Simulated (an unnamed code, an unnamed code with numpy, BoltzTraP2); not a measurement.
# KNaBr2 (invented, CuAu-ordered zincblende type): Seebeck coefficient, 600 K against p-type doping, fitted and tested on a withheld row

System: KNaBr2 (invented, CuAu-ordered zincblende type), 1 Na, 1 K and 2 Br in the cell, space group P-4m2. Cell as run: a = 4.960, b = 4.960, c = 7.031 Å, angles 90.0, 90.0, 90.0°, 4 atoms. From the study “Band extrema and thermoelectric coefficients of KNaBr2 (invented, CuAu-ordered zincblende type)”.

Method: DFT PBE, scalar-relativistic, plane waves, PAW (unnamed code). Settings shared by all rows: cutoff 420 eV. Semilocal functionals usually give gaps that are too small, and light masses that are too light along with them. Spin–orbit coupling is left out, which can shift and split bands of the heavier elements. The structure was built on a prototype and is not known to exist; its stability against other structures was not tested.

Boltzmann transport in rigid bands with a constant relaxation time, without phonon drag. Mean of the diagonal.

Results; the value marked ? is withheld:

| p-type doping (cm⁻³) | Seebeck coefficient, 600 K (μV/K) |
| --- | --- |
| 1.000e17 | 1140.6 |
| 1.000e18 | 942.1 |
| 3.000e18 | 847.5 |
| 1.000e19 | 743.7 |
| 3.000e19 | 649.0 |
| 1.000e20 | 545.1 |
| 3.000e20 | 450.2 |
| 1.000e21 | ? |

Choose a law, fit it, and give the withheld Seebeck coefficient, 600 K (p-type doping = 1.000e21 cm⁻³).

**Law.** For a non-degenerate semiconductor the Seebeck coefficient moves by (k/e) ln 10 = 198 μV/K for each decade of carriers, a straight line in log10 n. Only rows with |S| over 200 μV/K (a picked bound, near the onset of degeneracy) and past any maximum of |S| are used. In symbols, S = c0 + c1 log10 n, with Seebeck coefficient, 600 K in μV/K.

**Fit.** Least squares on 7 rows: the means are 18.9187 for log10 n and 759.743 for the value; the sums about the means are Sxx = 8.63634 and Sxy = -1714.63. So c1 = Sxy/Sxx = -198.537 and c0 = 759.743 − c1 × 18.9187 = 4515.8.

| p-type doping (cm⁻³) | log10 n | computed | fit | computed − fit |
| --- | --- | --- | --- | --- |
| 1.000e17 | 17 | 1140.6 | 1140.67 | -0.07 |
| 1.000e18 | 18 | 942.1 | 942.13 | -0.03 |
| 3.000e18 | 18.477 | 847.5 | 847.43 | 0.07 |
| 1.000e19 | 19 | 743.7 | 743.60 | 0.10 |
| 3.000e19 | 19.477 | 649.0 | 648.89 | 0.11 |
| 1.000e20 | 20 | 545.1 | 545.06 | 0.04 |
| 3.000e20 | 20.477 | 450.2 | 450.36 | -0.16 |

The slope is -199 μV/K a decade, 100 % of the non-degenerate 198.

**Prediction.** At p-type doping = 1.000e21 cm⁻³, log10 n = 21, so the law predicts 346.52 μV/K. The computed value is 345.3 μV/K, 1.22 below the prediction (0.4 % of it). The row lies beyond the fitted rows, so this is an extrapolation. The miss is 13 times the rms residual of the fit, 0.09.

Wall times in the study that this comes from, which may hold more runs than are used here (unnamed code, PBE, KNaBr2, 4 atoms, cutoff 420 eV), all on 2 threads of Arm Neoverse V2, shared host:

| run | k-mesh | dense mesh | runs | wall time |
| --- | --- | --- | --- | --- |
| SCF | 4×4×4 | – | 1 | 2.3 s |
| cell relaxation | 4×4×4 | – | 1 | 11 s |
| cell relaxation | 6×6×4 | – | 2 | 15 to 19 s each |
| SCF, dense-mesh levels and bands, from a saved state | 6×6×4 | 12×12×8 | 1 | 34 s |
| SCF and states at listed k-points, from a saved state | 6×6×4 | – | 3 | 8.3 to 32 s each |

[Hosts, paths, dates, database ids (printed as entryN), source tags and the programs' standing remarks are cut or masked in the printed files.]
